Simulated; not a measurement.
Entries from a set of simulations; values are calculated unless marked as measured.

```cif
data_mo
_symmetry_space_group_name_H-M 'P 1'
_symmetry_Int_Tables_number 1
_cell_length_a 19.4400
_cell_length_b 15.7380
_cell_length_c 4.3375
_cell_angle_alpha 90.000
_cell_angle_beta 90.000
_cell_angle_gamma 90.000
_cell_volume 1327.05
loop_
_atom_site_label
_atom_site_type_symbol
_atom_site_fract_x
_atom_site_fract_y
_atom_site_fract_z
_atom_site_occupancy
Mo1 Mo 0.18400 0.49999 0.00000 1
Mo2 Mo 0.26032 0.63206 0.00000 1
Mo3 Mo 0.33630 0.49999 0.00000 1
Mo4 Mo 0.34339 0.77249 0.00000 1
Mo5 Mo 0.41862 0.64526 0.00000 1
Mo6 Mo 0.50000 0.49999 0.00000 1
Mo7 Mo 0.50000 0.77899 0.00000 1
Mo8 Mo 0.58138 0.64526 0.00000 1
Mo9 Mo 0.66370 0.49999 0.00000 1
Mo10 Mo 0.65661 0.77249 0.00000 1
Mo11 Mo 0.73968 0.63206 0.00000 1
Mo12 Mo 0.81600 0.49999 0.00000 1
Mo13 Mo 0.25193 0.49999 0.50000 1
Mo14 Mo 0.33507 0.35783 0.50000 1
Mo15 Mo 0.33507 0.64216 0.50000 1
Mo16 Mo 0.41988 0.21877 0.50000 1
Mo17 Mo 0.41853 0.49999 0.50000 1
Mo18 Mo 0.41988 0.78122 0.50000 1
Mo19 Mo 0.50000 0.35453 0.50000 1
Mo20 Mo 0.50000 0.64546 0.50000 1
Mo21 Mo 0.58012 0.21877 0.50000 1
Mo22 Mo 0.58147 0.49999 0.50000 1
Mo23 Mo 0.58012 0.78122 0.50000 1
Mo24 Mo 0.66493 0.35783 0.50000 1
Mo25 Mo 0.66493 0.64216 0.50000 1
Mo26 Mo 0.74807 0.49999 0.50000 1
Mo27 Mo 0.26032 0.36793 0.00000 1
Mo28 Mo 0.34339 0.22750 0.00000 1
Mo29 Mo 0.41862 0.35473 0.00000 1
Mo30 Mo 0.50000 0.22100 0.00000 1
Mo31 Mo 0.58138 0.35473 0.00000 1
Mo32 Mo 0.65661 0.22750 0.00000 1
Mo33 Mo 0.73968 0.36793 0.00000 1
_calc_subject 'Mo wire along [110], 33 atoms a period: bands along the axis'
_calc_method 'DFT PBE, plane waves, PAW; relaxation of a wire's period; PAW set soft_1 (and 1 further level or step)'
_calc_program 'unnamed code'
_calc_settings_of_one_run 'cutoff 420 eV, 1×1×18 k-mesh, Fermi-Dirac occupations, smearing width 0.05 eV, PAW set soft 1'
_calc_cost '2 runs, 38 min in all on 4 threads of Arm Neoverse N1, shared host (the runs of this entry)'
_calc_notes 'Values taken over the cell’s volume include its vacuum.'
_calc_cell_length_pbe '4.338 Å'
_calc_ballistic_conductance_by_band_crossings_a_lower_bound_pbe '13 G₀'
```

[Logs are printed without paths, hosts, clocks, repeated set-up lines and the standing remarks that a program may print on its own settings, such as how far it seeks lower states.]

[Hosts, paths, dates, database ids (printed as entryN), source tags and the programs' standing remarks are cut or masked in the printed files.]
